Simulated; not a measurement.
# Dielectric response of KF (110) films, part 5 of 5

Wanted: ε of rocksalt KF (110) by finite fields on slabs, and the band edges against the vacuum where run.

Plane-wave DFT, LDA, built-in PAW (set soft_1); PAW set soft_1 (the session's first sound run).

So far, gap on the k-mesh (eV): step 2 (relaxation, 10 atoms, units 5) 4.88; step 17 (the relaxed film, single point, 24 atoms, units 12) 5.00; step 18 (single point, 24 atoms, units 12, field 0.1 V/Å) 3.96; step 19 (atoms held, 24 atoms, units 12, field -0.1 V/Å) 3.96; step 21 (relaxing in the field, 24 atoms, units 12, field 0.05 V/Å) 4.79.

**22. Relaxing in the field, 24 atoms, units 12, field -0.05 V/Å**

The opposite sign, again from the field-free geometry; the difference of the two cancels what relaxes without a field.

input.yaml

```yaml
crystal:
  lattice:
    - [3.78302128, 0.0, 0.0]
    - [0.0, 5.35, 0.0]
    - [0.0, 0.0, 38.8066170364]
  atoms:
    - { symbol: K, position: [0.5, 0.5, 0.2510147167] }
    - { symbol: F, position: [0.5, 0.0, 0.2522838289] }
    - { symbol: K, position: [0.0, 0.0, 0.2938338645] }
    - { symbol: F, position: [0.0, 0.5, 0.29283425] }
    - { symbol: K, position: [0.5, 0.5, 0.3403098775] }
    - { symbol: F, position: [0.5, 0.0, 0.3409919391] }
    - { symbol: K, position: [0.0, 0.0, 0.385942698] }
    - { symbol: F, position: [0.0, 0.5, 0.3854636569] }
    - { symbol: K, position: [0.5, 0.5, 0.4314204792] }
    - { symbol: F, position: [0.5, 0.0, 0.4317675401] }
    - { symbol: K, position: [0.0, 0.0, 0.4772833566] }
    - { symbol: F, position: [0.0, 0.5, 0.4769928512] }
    - { symbol: K, position: [0.5, 0.5, 0.5227166581] }
    - { symbol: F, position: [0.5, 0.0, 0.5230071237] }
    - { symbol: K, position: [0.0, 0.0, 0.5685794749] }
    - { symbol: F, position: [0.0, 0.5, 0.5682325553] }
    - { symbol: K, position: [0.5, 0.5, 0.6140575057] }
    - { symbol: F, position: [0.5, 0.0, 0.6145362443] }
    - { symbol: K, position: [0.0, 0.0, 0.6596899297] }
    - { symbol: F, position: [0.0, 0.5, 0.6590082844] }
    - { symbol: K, position: [0.5, 0.5, 0.7061662312] }
    - { symbol: F, position: [0.5, 0.0, 0.707165554] }
    - { symbol: K, position: [0.0, 0.0, 0.7489850412] }
    - { symbol: F, position: [0.0, 0.5, 0.7477163389] }
kpoints:
  mp_grid: { grid: [8, 6, 1] }
hamiltonian:
  xc: lda
  pseudopotentials: { kind: paw, paw: { folder: soft_1 }, xc_functional: pbe }
scf:
  occupations: { method: fixed }
  convergence: { dr2_threshold: 1.0e-10 }
efield:
  axis: 3
  dipole_correction: true
  ramp_position: 0.97
  ramp_width: 0.06
  amplitude: -0.05
relax:
  f_tol: 0.0006
  max_steps: 70
output:
  write_potential: true
  write_density: true
  volumetric_format: npy
```

Started as:

```bash
> dft run input.yaml --threads 4 --pin off --max-ram 8192MiB --backend cpu --events-out ev --progress --plain --runs-dir out
```

Numbers of over 12 decimals in the logs are rounded to 6 here.

Output:

```text
[...]
Crystal: 24 atoms, lattice volume = 785.413 Å³
Basis set: ecut = 420 eV, 15329 PW (Γ)
Bands: 120, of which v1, the nominal top of the filled ones, is band 96 counted from 1 (95 counted from 0)
Symmetry: 4 space group operations
k-points: 20 of 48
[...]
- { symbol: F, position: [0.0, 0.500000, 0.568317] }
    - { symbol: K, position: [0.500000, 0.500000, 0.614013] }
    - { symbol: F, position: [0.500000, 0.0, 0.614577] }
    - { symbol: K, position: [0.0, 0.0, 0.659576] }
    - { symbol: F, position: [0.0, 0.500000, 0.659123] }
    - { symbol: K, position: [0.500000, 0.500000, 0.706172] }
    - { symbol: F, position: [0.500000, 0.0, 0.707162] }
    - { symbol: K, position: [0.0, 0.0, 0.748839] }
    - { symbol: F, position: [0.0, 0.500000, 0.747876] }
[key lines of the parts left out:]
SCF converged after 6 iterations
Free energy (F): -27511.831513 eV
Fermi energy:    -1.506209 eV
Dipole field:    D = -0.023607 V/Å  (p = -0.102467 e·Å, saw-weighted, corrected)
```

It took 3.2 min on 4 threads of Arm Neoverse V2, shared host; peak memory 2.4 GiB.

The steps of the relaxation:

```tsv
step	energy less that of the first step (eV)	largest force component (eV/Å)
1	0.0000	0.0290
2	-0.0002	0.0311
3	-0.0010	0.0012
4	-0.0010	0.0004
```

The run keeps the 4 symmetry operations that it works with, so distortions that break them were not tested.

The relaxed structure:

```xyz
24
Lattice="3.7830 0.0000 0.0000 0.0000 5.3500 0.0000 0.0000 0.0000 38.8066" Properties=species:S:1:pos:R:3
K     1.8915    2.6750    9.7351
F     1.8915    0.0000    9.7964
K     0.0000    0.0000   11.4028
F     0.0000    2.6750   11.3636
K     1.8915    2.6750   13.2017
F     1.8915    0.0000   13.2373
K     0.0000    0.0000   14.9756
F     0.0000    2.6750   14.9600
K     1.8915    2.6750   16.7385
F     1.8915    0.0000   16.7587
K     0.0000    0.0000   18.5191
F     0.0000    2.6750   18.5130
K     1.8915    2.6750   20.2823
F     1.8915    0.0000   20.2986
K     0.0000    0.0000   22.0613
F     0.0000    2.6750   22.0545
K     1.8915    2.6750   23.8278
F     1.8915    0.0000   23.8497
K     0.0000    0.0000   25.5959
F     0.0000    2.6750   25.5783
K     1.8915    2.6750   27.4041
F     1.8915    0.0000   27.4426
K     0.0000    0.0000   29.0599
F     0.0000    2.6750   29.0225
```

The relaxation took 4 steps and lowered the energy by 9.9e-4 eV; the largest force on the free atoms ends at 3.9e-4 eV/Å.

The dipole is -0.102 e·Å, and the gap on the mesh 4.793 eV.

**23. Response with the atoms relaxed, 24 atoms, units 12**

This step: plane-wave DFT, LDA, built-in PAW (set soft_1); response to a field along the normal, atoms relaxed; PAW set soft_1.

This step gave:

```yaml
equivalent_conductor_thickness_p_eps_0ae: 18.33 Å
inner_field_over_outer_field: 0.2049
local_eps_in_the_middle: 4.881
```

Local field over the applied field, running mean. From the potentials at -0.05 and 0.05 V/Å; running mean over 1.892 Å, taken twice. Table of local field over applied field by z:

```tsv
z (Å)	local field over applied field
5	1.000
6	0.998
7	0.991
8	0.781
9	0.205
10	-0.0400
11	0.306
12	0.363
13	0.0720
14	0.0997
15	0.267
16	0.202
17	0.133
18	0.177
19	0.205
20	0.202
21	0.164
22	0.136
23	0.236
24	0.259
25	0.0606
26	0.0995
27	0.385
28	0.229
29	-0.0401
30	0.347
31	0.853
32	0.990
33	0.998
```

The induced dipole is that of a conductor 18.33 Å thick.

**24. Electronic ε from the series**

This step: plane-wave DFT, LDA, built-in PAW (set soft_1); permittivity from the thickness series, atoms held; PAW set soft_1.

Each added layer adds t(1 − 1/ε) to the dipole term, so the slope against thickness gives ε without a choice of where the film ends.

Numbers from this step:

* slope: 0.5147
* intercept of the fit: 1.291 Å
* ε of the interior: 2.061

Equivalent conductor thickness against distance between the outer atoms:

```tsv
distance between the outer atoms (Å)	equivalent conductor thickness (Å)
6.92	4.85
12.24	7.59
19.32	11.2
```

By hand, from the thinnest and the thickest film: slope = (11.240 − 4.853) / (19.325 − 6.916) = 0.515, so ε = 1/(1 − 0.515) = 2.06.

**25. Static ε from the series**

This step: plane-wave DFT, LDA, built-in PAW (set soft_1); permittivity from the thickness series, atoms relaxed; PAW set soft_1.

The same fit for the relaxed films. The nearer its slope lies to 1, the more ε hangs on small errors.

This step gave:

```yaml
slope: 0.7981
intercept_of_the_fit: 2.903 Å
eps_of_the_interior: 4.954
```

The equivalent conductor thickness by distance between the outer atoms:

```tsv
distance between the outer atoms (Å)	equivalent conductor thickness (Å)
6.92	8.42
19.32	18.3
```

By hand, from the thinnest and the thickest film: slope = (18.327 − 8.424) / (19.325 − 6.917) = 0.798, so ε = 1/(1 − 0.798) = 4.95. One nm of such a film has the capacitance of 3.9/4.95 = 0.79 nm of SiO₂ (its equivalent oxide thickness).

**26. A changed input: hamiltonian.xc = "pbesol"**

This step: plane-wave DFT, LDA, built-in PAW (set soft_1), but for the change named below.

System of this step: KF (110), 5 units. The cell holds 10 atoms: 5 K and 5 F. Its edges and angles: a = 3.783 Å, b = 5.350 Å, c = 25.566 Å, α = 90.0°, β = 90.0°, γ = 90.0°. It derives from KF (rocksalt KF). Vacuum lies along c.

A run with a changed input: it repeats the earlier run at 0.1 V/Å, 5 units with hamiltonian.xc from lda to pbesol.

input.yaml

```yaml
crystal:
  lattice:
    - [3.78302128, 0.0, 0.0]
    - [0.0, 5.35, 0.0]
    - [0.0, 0.0, 25.5660425587]
  atoms:
    - { symbol: K, position: [0.5, 0.5, 0.3647354607] }
    - { symbol: F, position: [0.5, 0.0, 0.3661405056] }
    - { symbol: K, position: [0.0, 0.0, 0.4294679593] }
    - { symbol: F, position: [0.0, 0.5, 0.4286767638] }
    - { symbol: K, position: [0.5, 0.5, 0.5000000001] }
    - { symbol: F, position: [0.5, 0.0, 0.5000000005] }
    - { symbol: K, position: [0.0, 0.0, 0.5705320413] }
    - { symbol: F, position: [0.0, 0.5, 0.5713232353] }
    - { symbol: K, position: [0.5, 0.5, 0.6352645393] }
    - { symbol: F, position: [0.5, 0.0, 0.6338594941] }
kpoints:
  mp_grid: { grid: [8, 6, 1] }
hamiltonian:
  xc: pbesol
  pseudopotentials: { kind: paw, paw: { folder: soft_1 }, xc_functional: pbe }
scf:
  occupations: { method: fixed }
  convergence: { dr2_threshold: 1.0e-10 }
efield:
  axis: 3
  dipole_correction: true
  ramp_position: 0.97
  ramp_width: 0.06
  amplitude: 0.1
output:
  write_potential: true
  write_density: true
  volumetric_format: npy
```

Output:

```text
[...]
Crystal: 10 atoms, lattice volume = 517.435 Å³
Basis set: ecut = 420 eV, 10061 PW (Γ)
Bands: 50, of which v1, the nominal top of the filled ones, is band 40 counted from 1 (39 counted from 0)
Symmetry: 4 space group operations
k-points: 20 of 48
[...]
SCF iter   1: F=—  HF=-11601.749421 eV  |F-HF|=—  |Δ(HF+E_count)|=         —  Δρ=5.81e-2  dr2=2.12e1  ethr=3.10e-3  p=0.112 e·Å  D=3.90e-2 V/Å  ΔV_dip=-1.00 eV  dr2_dipole=2.01e-3  V_vac-E_F(+/−)=14.00/12.67 eV  ⟨swp⟩=6.0  Hψ=3490  notcnv=0  defer=149
[...]
SCF iter  12: F=-11594.406121 eV  HF=-11594.406121 eV  |F-HF|=2.91e-11  |Δ(HF+E_count)|=   2.10e-9  Δρ=1.44e-7  dr2=7.27e-11  ethr=1.00e-12  p=0.054 e·Å  D=1.89e-2 V/Å  ΔV_dip=-0.48 eV  dr2_dipole=2.97e-14  V_vac-E_F(+/−)=6.40/4.55 eV  ⟨swp⟩=24.9  Hψ=5923  notcnv=0
SCF 1 converged in 12 iterations: F = -11594.406121 eV  dr2 = 7.27e-11
[...]
SCF converged after 12 iterations
[...]
Free energy (F): -11594.406121 eV
[...]
Internal energy: -11594.406121 eV  (E = F + TS)
E sigma→0 (E₀):  -11594.406121 eV
Fermi energy:    -2.710785 eV
Dipole field:    D = 0.018899 V/Å  (p = 0.054042 e·Å, saw-weighted, corrected)
Work function:   not extracted (applied field tilts the vacuum); planar V_es + V_field profile in the machine report
[...]
--- Band table (eV; the first three rows and the last of 20) ---
  k-point 0: bands = [... 36 lower, -3.0308, -2.8635, -2.8484, -2.7108, 1.6941, 2.3397, 2.5496, 3.4987, ... 6 higher]
  k-point 1: bands = [... 36 lower, -3.0363, -2.9624, -2.8524, -2.7163, 1.8452, 2.5007, 2.7003, 3.6871, ... 6 higher]
  k-point 2: bands = [... 36 lower, -3.1486, -3.0472, -2.8622, -2.7272, 2.2590, 2.9197, 3.1272, 4.0112, ... 6 higher]
  k-point 19: bands = [... 36 lower, -3.1978, -3.1042, -2.9085, -2.7700, 4.5247, 5.0404, 5.1419, 5.2186, ... 6 higher]
```

Elapsed: 16 s, on 4 threads; peak memory 1.1 GiB; 64 s of CPU time.

Numbers from this step:

```yaml
gap_on_the_k_mesh: 4.405 eV
dipole_along_the_normal: 0.05404 e·Å
```

```tsv
quantity	this run	earlier run	difference
dipole along the normal (e·Å)	0.05404	0.05428	-2.4e-4
gap on the k-mesh (eV)	4.405	4.538	-0.13
```

What moves beyond 0.01 in its unit (for the dipole 0.5 % and 5e-5 e·Å): gap on the k-mesh (-0.133 eV).

**27. The same run with other settings**

This step: plane-wave DFT, LDA, built-in PAW (set soft_1).

Another changed input: it repeats the earlier run at 0.1 V/Å, 5 units with scf.occupations.method from fixed to gaussian, scf.occupations.width to 0.2 and scf.n_extra_bands to 16.

input.yaml, as its differences from that of step 26:

```diff
@@ -19,7 +19,8 @@
 hamiltonian:
-  xc: pbesol
+  xc: lda
   pseudopotentials: { kind: paw, paw: { folder: soft_1 }, xc_functional: pbe }
 scf:
-  occupations: { method: fixed }
+  occupations: { method: gaussian, width: 0.2 }
   convergence: { dr2_threshold: 1.0e-10 }
+  n_extra_bands: 16
 efield:
```

Output:

```text
[...]
Crystal: 10 atoms, lattice volume = 517.435 Å³
Basis set: ecut = 420 eV, 10061 PW (Γ)
Bands: 56, of which v1, the nominal top of the filled ones, is band 40 counted from 1 (39 counted from 0)
Symmetry: 4 space group operations
k-points: 20 of 48
[...]
SCF iter   1: F=—  HF=-11469.831971 eV  |F-HF|=—  |Δ(HF+E_count)|=         —  Δρ=5.66e-2  dr2=2.03e1  ethr=3.10e-3  p=0.112 e·Å  D=3.90e-2 V/Å  ΔV_dip=-1.00 eV  dr2_dipole=2.00e-3  V_vac-E_F(+/−)=10.07/8.73 eV  ⟨swp⟩=13.1  Hψ=6473  notcnv=0
[...]
SCF iter  12: F=-11462.483881 eV  HF=-11462.483881 eV  |F-HF|=4.73e-11  |Δ(HF+E_count)|=  1.73e-10  Δρ=1.31e-7  dr2=5.61e-11  ethr=1.00e-12  p=0.054 e·Å  D=1.90e-2 V/Å  ΔV_dip=-0.49 eV  dr2_dipole=1.54e-14  V_vac-E_F(+/−)=4.46/2.62 eV  ⟨swp⟩=22.2  Hψ=6950  notcnv=0
SCF 1 converged in 12 iterations: F = -11462.483881 eV  dr2 = 5.61e-11
[...]
SCF converged after 12 iterations
Free energy (F): -11462.483881 eV
[...]
Internal energy: -11462.483881 eV  (E = F + TS)
E sigma→0 (E₀):  -11462.483881 eV
Fermi energy:    -0.772981 eV
Dipole field:    D = 0.018982 V/Å  (p = 0.054279 e·Å, saw-weighted, corrected)
Work function:   not extracted (applied field tilts the vacuum); planar V_es + V_field profile in the machine report
[...]
--- Band table (eV; the first three rows and the last of 20) ---
  k-point 0: bands = [... 36 lower, -3.3646, -3.2042, -3.1854, -3.0468, 1.4913, 2.0576, 2.4775, 3.2102, ... 12 higher]
  k-point 1: bands = [... 36 lower, -3.3703, -3.3066, -3.1896, -3.0526, 1.6539, 2.2297, 2.6312, 3.4008, ... 12 higher]
  k-point 2: bands = [... 36 lower, -3.4988, -3.3816, -3.1998, -3.0639, 2.0793, 2.6677, 3.0661, 3.8637, ... 12 higher]
  k-point 19: bands = [... 36 lower, -3.5487, -3.4356, -3.2516, -3.1041, 4.2163, 4.7121, 4.7955, 4.8909, ... 12 higher]
```

The job ended after 18 s (4 threads; peak memory 1.2 GiB).

```tsv
quantity	this run	earlier run	difference
dipole along the normal (e·Å)	0.05428	0.05428	-1.9e-7
gap on the k-mesh (eV)	4.538	4.538	3.4e-6
```

Nothing in the table moves by 0.01 in its unit (for the dipole 0.5 % and 5e-5 e·Å).

The change did no harm here.

**28. Outcome**

| Item | Value |
| --- | --- |
| electronic ε from the thickness series | 2.06 |
| static ε from the thickness series | 4.95 |
| local electronic ε, middle of 12 units | 2.06 |

The films give an electronic ε of 2.06 and a static ε of 4.95. The slope of the series and the field inside the thickest film give 2.06 and 2.06, in agreement. Ions raise ε from 2.06 to 4.95. The static value rests on two thicknesses alone. The in-plane lattice constants are held at typed bulk values. Semilocal functionals tend to overestimate the electronic ε a little.

[Logs are printed without paths, hosts, clocks, repeated set-up lines and the standing remarks that a program may print on its own settings, such as how far it seeks lower states.]

[Hosts, paths, dates, database ids (printed as entryN), source tags and the programs' standing remarks are cut or masked in the printed files.]

[Maps of the electrostatic potential energy from the program leave out the sawtooth potential of an applied field or a dipole correction, so their vacuum need not be flat; planar profiles and work functions include it.]
